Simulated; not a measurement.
**BeGa2 (built on the sites of a database entry of SrGa2): phonon inputs changed**

Which inputs matter for the phonons of BeGa2 (built on the sites of a database entry of SrGa2), and which break the run?

Main program and level: unnamed code; DFT LDA, scalar-relativistic, plane waves, norm-conserving pseudopotentials.

The structure was built from a prototype and need not be the compound's stable phase.

**1. The structure**

The structure is hexagonal, space group P6/mmm (No. 191). Conventional cell: a = 4.409 Å, b = 4.409 Å, c = 2.556 Å, α = 90.00°, β = 90.00°, γ = 120.00°. Be has 2 Be at 2.56 Å and 12 Ga at 2.85 Å nearest. Nearest to Ga lie 5 Ga at 2.55 to 2.56 Å and 6 Be at 2.85 Å. Farther neighbours are not listed.

Structure file:

```cif
data_structure
_symmetry_space_group_name_H-M 'P6/mmm'
_symmetry_Int_Tables_number 191
_cell_length_a 4.4086
_cell_length_b 4.4086
_cell_length_c 2.5559
_cell_angle_alpha 90.000
_cell_angle_beta 90.000
_cell_angle_gamma 120.000
_cell_volume 43.02
loop_
_atom_site_label
_atom_site_type_symbol
_atom_site_symmetry_multiplicity
_atom_site_Wyckoff_symbol
_atom_site_fract_x
_atom_site_fract_y
_atom_site_fract_z
_atom_site_occupancy
Be1 Be 1 a 0.00000 0.00000 0.00000 1
Ga1 Ga 2 d 0.33333 0.66667 0.50000 1
```

**2. Linear response at the zone centre**

The cell comes from relaxations at this level that are not shown. The zone centre comes first: it holds the modes that light can see, as far as symmetry allows. No field response is asked, since the mesh shows no gap.

File input.yaml:

```yaml
crystal:
  lattice:
    - [4.4085804018, -3.75e-06, 0.0]
    - [-2.2042869533, 3.8179444975, 0.0]
    - [0.0, 0.0, 2.5559013397]
  atoms:
    - { symbol: Be, position: [0.0, 0.0, 0.0] }
    - { symbol: Ga, position: [0.3333333333, 0.6666666667, 0.5] }
    - { symbol: Ga, position: [0.6666666667, 0.3333333333, 0.5] }
kpoints:
  mp_grid: { grid: [12, 12, 16] }
hamiltonian:
  xc: lda
  pseudopotentials: { kind: nc }
scf:
  occupations: { method: methfessel_paxton, width: 0.2 }
output:
  eigenvalues: true
phonons:
  method: dfpt
```

Run with:

```bash
dft run input.yaml --threads 8 --pin off --max-ram 14336MiB --backend cpu --events-out ev --progress --plain --runs-dir out
```

What it wrote:

```text
Engine: dft, aarch64-unknown-linux-gnu
Pseudopotentials: kind: nc
Pseudopotential: Be, nc, valence charge 4, recommended cutoff 1197.300995 eV (normal), Be.nc.paw (PseudoDojo's, or run here from an input of PseudoDojo's: the run reads no file of this project's for it)
Pseudopotential: Ga, nc, valence charge 13, recommended cutoff 1088.45545 eV (normal), Ga.nc.paw (PseudoDojo's, or run here from an input of PseudoDojo's: the run reads no file of this project's for it)
Functional definition: SPW92
  exchange = slater_x
  correlation = pw_c
Crystal: 3 atoms, lattice volume = 43.020 Å³
Basis set: ecut = 1197.300995 eV, 4011 PW (Γ), exchange–correlation on 100×100×60 points (8 copies of the dense FFT grid, shifted against one another)
Bands: 19, of which v1, the nominal top of the filled ones, is band 15 counted from 1 (14 counted from 0)
Symmetry: 24 space group operations
k-points: 632 of 2304 (irreducible under 2 space group operations, time reversal used)
Non-local potential: Be, projectors of the file, l = 0: 2, l = 1: 2
Non-local potential: Ga, projectors of the file, l = 0: 2, l = 1: 2, l = 2: 2
Initial density: superposition of atomic densities (chi_scale 0.1, normalization cell, long waves kept (reshape's long-wave potential 0.00 eV rms))
Initial wavefunctions: pseudopotential atomic-orbital guess
Functional: x = slater, c = lda
SCF iter   1: F=—  HF=-4531.214584 eV  |F-HF|=—  |Δ(HF+E_count)|=         —  Δρ=3.30e-2  dr2=4.00e-1  ethr=3.10e-3  ⟨swp⟩=5.8  Hψ=58686  notcnv=0
preconditioner: auto → none  [metal: Δε(μ)=0.027 eV  Ē_g=14.952 eV  σ=0.200 eV  W_gap=0.12  n_scr=8 (ndim 8)  ℏωp=30.0 eV  f_vac=0.000  D(μ)=0.82/eV (n_scr^D=6)  sad-step TF]
SCF iter   2: F=—  HF=-4531.091999 eV  |F-HF|=—  |Δ(HF+E_count)|=   1.23e-1  S|Δr|=    0.00e0  Δρ=1.69e-2  dr2=1.14e-1  ethr=1.33e-3  ⟨swp⟩=1.1  Hψ=17099  notcnv=0
SCF iter   3: F=—  HF=-4531.054608 eV  |F-HF|=—  |Δ(HF+E_count)|=   3.74e-2  S|Δr|=    0.00e0  Δρ=2.90e-3  dr2=1.48e-3  ethr=3.80e-4  ⟨swp⟩=2.1  Hψ=20769  notcnv=0  defer=9
SCF iter   4: F=—  HF=-4531.054563 eV  |F-HF|=—  |Δ(HF+E_count)|=   4.43e-5  S|Δr|=    0.00e0  Δρ=8.47e-4  dr2=9.31e-4  ethr=4.93e-6  ⟨swp⟩=2.5  Hψ=21230  notcnv=0  defer=7
SCF iter   5: F=—  HF=-4531.054259 eV  |F-HF|=—  |Δ(HF+E_count)|=   3.04e-4  S|Δr|=    0.00e0  Δρ=2.58e-4  dr2=9.75e-6  ethr=3.10e-6  ⟨swp⟩=2.0  Hψ=14137  notcnv=0  defer=8
SCF iter   6: F=—  HF=-4531.054259 eV  |F-HF|=—  |Δ(HF+E_count)|=   9.89e-8  S|Δr|=    0.00e0  Δρ=5.48e-5  dr2=3.72e-7  ethr=3.25e-8  ⟨swp⟩=2.1  Hψ=19624  notcnv=0  defer=8
SCF iter   7: F=—  HF=-4531.054197 eV  |F-HF|=—  |Δ(HF+E_count)|=   6.17e-5  S|Δr|=    0.00e0  Δρ=7.06e-6  dr2=5.23e-9  ethr=1.24e-9  ⟨swp⟩=2.0  Hψ=19934  notcnv=0  defer=21
SCF iter   8: F=—  HF=-4531.054197 eV  |F-HF|=—  |Δ(HF+E_count)|=   2.33e-9  S|Δr|=    0.00e0  Δρ=4.92e-7  dr2=4.42e-11  ethr=1.74e-11  ⟨swp⟩=2.0  Hψ=19510  notcnv=0  defer=21
SCF iter   9: F=-4531.054197 eV  HF=-4531.054197 eV  |F-HF|=9.09e-13  |Δ(HF+E_count)|=  2.27e-11  S|Δr|=    0.00e0  Δρ=3.48e-8  dr2=2.13e-13  ethr=1.00e-12  ⟨swp⟩=6.7  Hψ=63606  notcnv=0
SCF 1 converged in 9 iterations: F = -4531.054197 eV  dr2 = 2.13e-13
DFPT response loops at Γ: preconditioner auto → Kerker (q_TF=auto, 2.569 Å⁻¹) (partly filled bands, converged f_vac=0.000); β = 1.00, the filter's whole step (`scf.mixing.beta` (0.50) is not read by the response loops under this deck's `scf.mixing.preconditioner`; to damp them name `kerker` or `kerker_dos`, under which they read `scf.mixing.beta`, and type it under 1.00, their step now; both keys bind the ground state too); Broyden in place of MSR1
SCF converged after 9 iterations
Stability not checked: this state was not tested for a lower state beside it, because cold or Methfessel-Paxton smearing, or corrected tetrahedra, fill the levels in a way that the test cannot read (fill_not_monotonic; see scf.lower_state_search)
Free energy (F): -4531.054197 eV
Harris-Foulkes:  -4531.054197 eV  (|F-HF|=9.09e-13)
Internal energy: -4531.055121 eV  (E = F + TS)
E sigma→0 (E₀):  -4531.054428 eV
Entropy (-TS):   0.000924 eV (0.308 meV/atom)
Fermi energy:    11.370572 eV
--- Per-component energies (eV) ---
  E_band       = -201.362079
  E_kinetic    = 3631.673927
  E_local      = -3123.377178  (includes V_loc(G=0)·N_el)
  E_nonlocal   = -2291.037949
  E_hartree    = 1197.153050
  E_xc         = -1182.715917
  E_vxc        = -812.926950  (∫ρ·V_xc dr)
  E_ewald      = -2762.751055
  E_smearing   = 0.000924  (= −TS)
  E_closure    = 0.000000  (closes the sum)
  Σ components = -4531.054197   (vs F -4531.054197, Δ=0.00e0)
--- Band table (eV; the first three rows and the last of 632) ---
  k-point 0: bands = [... 11 lower, -0.7007, 8.8008, 9.4172, 9.4172, 10.0302, 10.0302, 11.4175, 19.6602]
  k-point 1: bands = [... 11 lower, -0.6132, 8.8748, 9.5150, 9.5150, 10.1178, 10.1178, 11.4605, 18.6610]
  k-point 2: bands = [... 11 lower, -0.3485, 9.0988, 9.8053, 9.8053, 10.3798, 10.3798, 11.5856, 16.7018]
  k-point 631: bands = [... 11 lower, 6.3952, 7.4409, 8.7678, 9.0805, 9.5056, 12.0177, 15.4931, 16.0558]
--- Phonons (Γ-DFPT): 4 representative perturbations + reference, on 632 of 2304 k-points (Σ response iterations 15) ---
  k mesh reduced under 2 symmetry operations, with k and −k counted as one. Each operation leaves every solved perturbation unchanged. A smaller set is not used because it would not reduce the number of displacements times k-points to solve
  ASR residual: 3.372e-5 → 0.000e0 eV/Å²; symmetrization residual: 4.150e-4 eV/Å²
  ASR residual per site (eV/Å²): 2.93e-5 3.37e-5 3.37e-5
  Γ frequencies (cm⁻¹): -58.63 -58.63 -42.99 0.00 0.00 0.00 20.16 192.71 192.71
  non-analytic LO–TO correction: not included (Born effective charges unavailable; polar crystals: no LO–TO splitting at Γ)
```

Wall time 1.8 min (8 threads of Arm Neoverse V2, shared host); peak memory 5.4 GiB; 14 min of CPU time.

Numbers from this step:

```
volume per atom                                         : 14.34 Å³
gap on the k-mesh                                       : 0 eV
sum-rule residual before enforcement                    : 3.37e-5 eV/Å²
point group                                             : 6/mmm
highest optical mode at the zone centre (no LO-TO term) : 192.7 cm⁻¹
lowest optical zone-centre mode                         : -58.63 cm⁻¹
```

Patterns of degenerate modes are one choice out of their space. Modes at Γ, with each element's share of the kinetic energy (negative means imaginary):

```csv
mode,frequency (cm⁻¹),symmetry,Be %,Ga %
1,-58.6,E1u,94,6
2,-58.6,E1u,94,6
3,-43.0,A2u,94,6
4,0.0,acoustic,6,94
5,0.0,acoustic,6,94
6,0.0,acoustic,6,94
7,20.2,B1g,0,100
8,192.7,E2g,0,100
9,192.7,E2g,0,100
```

Displacements in mode 1 (-58.6 cm⁻¹), the largest set to 1:
```
Be1  0.00  1.00  0.00
Ga2  0.00 -0.06  0.00
Ga3  0.00 -0.06  0.00
```

Displacements in mode 3 (-43.0 cm⁻¹), the largest set to 1:
```
Be1  0.00  0.00  1.00
Ga2  0.00  0.00 -0.06
Ga3  0.00  0.00 -0.06
```

Before it was imposed, the acoustic sum rule was missed by 3.4e-5 eV/Å². Small misses are needed for a sound result but don't prove that mesh and cutoff are converged. The lowest optical mode is imaginary, 58.6i cm⁻¹, so the energy falls along it.

**3. Response at finite wavevector**

Stability and thermal properties need the whole zone. Linear response on a 2×2×2 q mesh gives force constants as far as a supercell of that size would.

Changes to input.yaml since step 2:

```diff
@@ -20 +20,9 @@
   method: dfpt
+  qmesh: [2, 2, 2]
+  temperatures: { t_max: 1000, t_step: 50 }
+  qpath:
+    path:
+      - [[0.0, 0.0, 0.0], [0.5, 0.0, 0.0], [0.33333333, 0.33333333, 0.0], [0.0, 0.0, 0.0], [0.0, 0.0, 0.5], [0.5, 0.0, 0.5], [0.33333333, 0.33333333, 0.5], [0.0, 0.0, 0.5]]
+      - [[0.5, 0.0, 0.5], [0.5, 0.0, 0.0]]
+      - [[0.33333333, 0.33333333, 0.5], [0.33333333, 0.33333333, 0.0]]
+    npoints: 10
```

What it wrote:

```text
Warning: phonons: the dynamical matrix that this run interpolates holds no multipole term above the dipole-dipole one, and a site of this crystal is no centre of inversion, so its interpolated transverse optical and acoustic branches and sound speeds can stay off near Gamma, and the density of states and the thermodynamics with them. What a run solves at a wave vector of phonons.qpoints, Gamma apart, where the deck admits one, is free of this, and under fd what a larger phonons.supercell samples
[...]
Crystal: 3 atoms, lattice volume = 43.020 Å³
Basis set: ecut = 1197.300995 eV, 4011 PW (Γ), exchange–correlation on 100×100×60 points (8 copies of the dense FFT grid, shifted against one another)
Bands: 19, of which v1, the nominal top of the filled ones, is band 15 counted from 1 (14 counted from 0)
Symmetry: 24 space group operations
k-points: 171 of 2304
[...]
SCF iter   1: F=—  HF=-4531.214599 eV  |F-HF|=—  |Δ(HF+E_count)|=         —  Δρ=3.30e-2  dr2=4.00e-1  ethr=3.10e-3  ⟨swp⟩=5.8  Hψ=15821  notcnv=0
[...]
SCF iter   9: F=-4531.054197 eV  HF=-4531.054197 eV  |F-HF|=1.82e-12  |Δ(HF+E_count)|=  2.36e-11  S|Δr|=    0.00e0  Δρ=3.55e-8  dr2=2.22e-13  ethr=1.00e-12  ⟨swp⟩=6.7  Hψ=17120  notcnv=0
SCF 1 converged in 9 iterations: F = -4531.054197 eV  dr2 = 2.22e-13
[...]
iter 1 solved again at ethr=7.86e-8 eV; its pass at ethr=3.10e-3 eV (dr2=2.36e-5 eV) is discarded
SCF iter   1: F=—  HF=-4531.054257 eV  |F-HF|=—  |Δ(HF+E_count)|=         —  Δρ=4.24e-7  dr2=1.74e-11  ethr=7.86e-8  ⟨swp⟩=3.0  Hψ=25779  notcnv=0
eigensolver tolerance schedule: the retry pair's looser diagonalisation over-reported the residual by 1353539.96 of it (diagonalisation noise at an unbounded share of the residual, at the tolerance the schedule requests for it); recorded, not acted on — ethr = c·dr2/N_el stays at c = 1.0e-1
[...]
SCF iter   2: F=—  HF=-4531.054197 eV  |F-HF|=—  |Δ(HF+E_count)|=   5.90e-5  S|Δr|=    0.00e0  Δρ=2.76e-7  dr2=1.31e-11  ethr=1.00e-12  ⟨swp⟩=3.2  Hψ=8511  notcnv=0
SCF iter   3: F=-4531.054197 eV  HF=-4531.054197 eV  |F-HF|=4.55e-12  |Δ(HF+E_count)|=  5.46e-12  S|Δr|=    0.00e0  Δρ=1.63e-7  dr2=3.96e-12  ethr=1.00e-12  ⟨swp⟩=2.8  Hψ=8081  notcnv=0
SCF 2 converged in 3 iterations: F = -4531.054197 eV  dr2 = 3.96e-12
phonons: the bands overlap, so this run is a metal and interpolates without the dipole-dipole term. If the crystal is really an insulator or semiconductor, its LO-TO splitting is missing
NSCF: frozen V_eff on 171 k-points
WARN: eigensolver did not converge in 13 slots of this pass, the one above among them; of largest residual over every band (k=155): 1 band(s) unlocked (lowest unlocked band 18, counted from 0; max residual 2.81e-4 eV among the unlocked bands, 2.81e-4 eV over every band); of lowest unlocked band (k=57): band 18
[...]
DFPT response loops at q = (0, 0, 0) (fractional): preconditioner auto → Kerker (q_TF=auto, 2.569 Å⁻¹) (partly filled bands, converged f_vac=0.000); β = 1.00, the filter's whole step (`scf.mixing.beta` (0.50) is not read by the response loops under this deck's `scf.mixing.preconditioner`; to damp them name `kerker` or `kerker_dos`, under which they read `scf.mixing.beta`, and type it under 1.00, their step now; both keys bind the ground state too); Broyden in place of MSR1
[...]
SCF converged after 9 iterations
[...]
Free energy (F): -4531.054197 eV
[...]
Internal energy: -4531.055121 eV  (E = F + TS)
E sigma→0 (E₀):  -4531.054428 eV
Entropy (-TS):   0.000924 eV (0.308 meV/atom)
Fermi energy:    11.370572 eV
[...]
--- Band table (eV; the first three rows and the last of 171) ---
  k-point 0: bands = [... 11 lower, -0.7007, 8.8008, 9.4172, 9.4172, 10.0302, 10.0302, 11.4175, 19.6602]
  k-point 1: bands = [... 11 lower, -0.6132, 8.8748, 9.5150, 9.5150, 10.1178, 10.1178, 11.4605, 18.6610]
  k-point 2: bands = [... 11 lower, -0.3485, 9.0988, 9.8053, 9.8053, 10.3798, 10.3798, 11.5856, 16.7018]
  k-point 170: bands = [... 11 lower, 7.7348, 7.7348, 8.1228, 8.4173, 8.4173, 11.6385, 16.3155, 17.2572]
--- Phonons (Γ-DFPT): 4 representative perturbations + reference (Σ response iterations 12) ---
  ASR residual: 3.541e-5 → 0.000e0 eV/Å²; symmetrization residual: 5.428e-6 eV/Å²
  ASR residual per site (eV/Å²): 1.63e-5 3.54e-5 3.54e-5
  Γ frequencies (cm⁻¹): -58.65 -58.65 -42.99 0.00 0.00 0.00 20.16 192.71 192.71
--- Phonons (arbitrary-q DFPT): 4 irreducible q on the 2×2×2 mesh ---
  q = [0.0000, 0.0000, 0.0000] (star 1, of the zone-centre solve; hermiticity 2.27e-6, symmetrization 3.20e-7): -58.65 -58.65 -42.99 -0.00 -0.00 0.00 20.16 192.71 192.71
  q = [0.0000, 0.0000, -0.5000] (star 1, 4 solved perturbations in 1674 linear systems a pass and spin channel, the states on 666 of 2304 k-point pairs; hermiticity 1.92e-7, symmetrization 9.59e-8, the responses' own estimated error 1.5e-5 eV/Å²): -183.18 -183.18 -49.98 -49.98 119.06 155.05 155.05 197.10 235.33
[...]
sum rule: each row above includes the acoustic sum rule's correction from the zone centre's row sums; it moved no ω² by more than (0.70 cm⁻¹)²
  mesh force constants: q→R imaginary residual 1.70e-17; ASR residual 3.541e-5 → 0.000e0 eV/Å²; symmetrization residual 7.105e-15 eV/Å²
  interpolated dispersion: 93 rows × 9 modes
  density of states and harmonic sums: on the 16×16×24 q-mesh, interpolated from the force constants of a 2×2×2 supercell (no non-analytic term)
  largest difference from the sums on the solved wave vectors: F 8.98e-2 eV, S 1.36e-4 and C_V 4.76e-5 eV/K
  zero-point energy: 0.048053 eV/cell   skipped modes (ω ≤ 0): 1480, of them read as no rigid motion or as one in doubt: 1477 (3.708e0 modes/cell left out, lowest -183.18 cm⁻¹)   left out of the sums: 4.12e-1 of the cell's modes: C_V's classical limit lies that fraction below 3 k_B per atom; for a crystal, a wire or a layer, F and S can be off by more, and a phonons.interpolated_qmesh denser along its periods is the remedy for the sampling
```

It took 5.4 min on 8 threads; peak memory 4.6 GiB; 42 min of CPU time.

Numbers from this step:

```
sum-rule residual before enforcement                    : 3.54e-5 eV/Å²
lowest frequency on the path                            : -183.2 cm⁻¹
highest frequency on the path or at a solved wavevector : 235.3 cm⁻¹
lowest optical zone-centre mode                         : -58.65 cm⁻¹
lowest mode on the q mesh (acoustic modes at Γ apart)   : -183.2 cm⁻¹
```

Frequencies (cm⁻¹) solved at each irreducible wavevector; negative means imaginary. Frequencies by wavevector, by row:

```csv
q in reciprocal lattice units,star,mode 1,mode 2,mode 3,mode 4,mode 5,mode 6,mode 7,mode 8,mode 9
0 0 0,1,-58.6,-58.6,-43,0,0,0,20.2,192.7,192.7
0 0 -0.5,1,-183.2,-183.2,-50,-50,119.1,155.1,155.1,197.1,235.3
0 -0.5 0,3,-153.4,-117.5,-67.5,-51.2,-35.2,-34.1,99.7,172.9,213
0 -0.5 -0.5,3,-118.7,-71.7,27.6,83.5,134.6,182.9,185.9,216.2,232.7
```

Symmetry leaves 4 wavevectors to solve. The lowest mode among them, the acoustic zeros apart, lies at q = (0, 0, -0.5) and is imaginary, 183.2i cm⁻¹, so the energy falls along it.

(Continued in part 2 of 2.)

[Logs are printed without paths, hosts, clocks, repeated set-up lines and the standing remarks that a program may print on its own settings, such as how far it seeks lower states.]

[Hosts, paths, dates, database ids (printed as entryN), source tags and the programs' standing remarks are cut or masked in the printed files.]
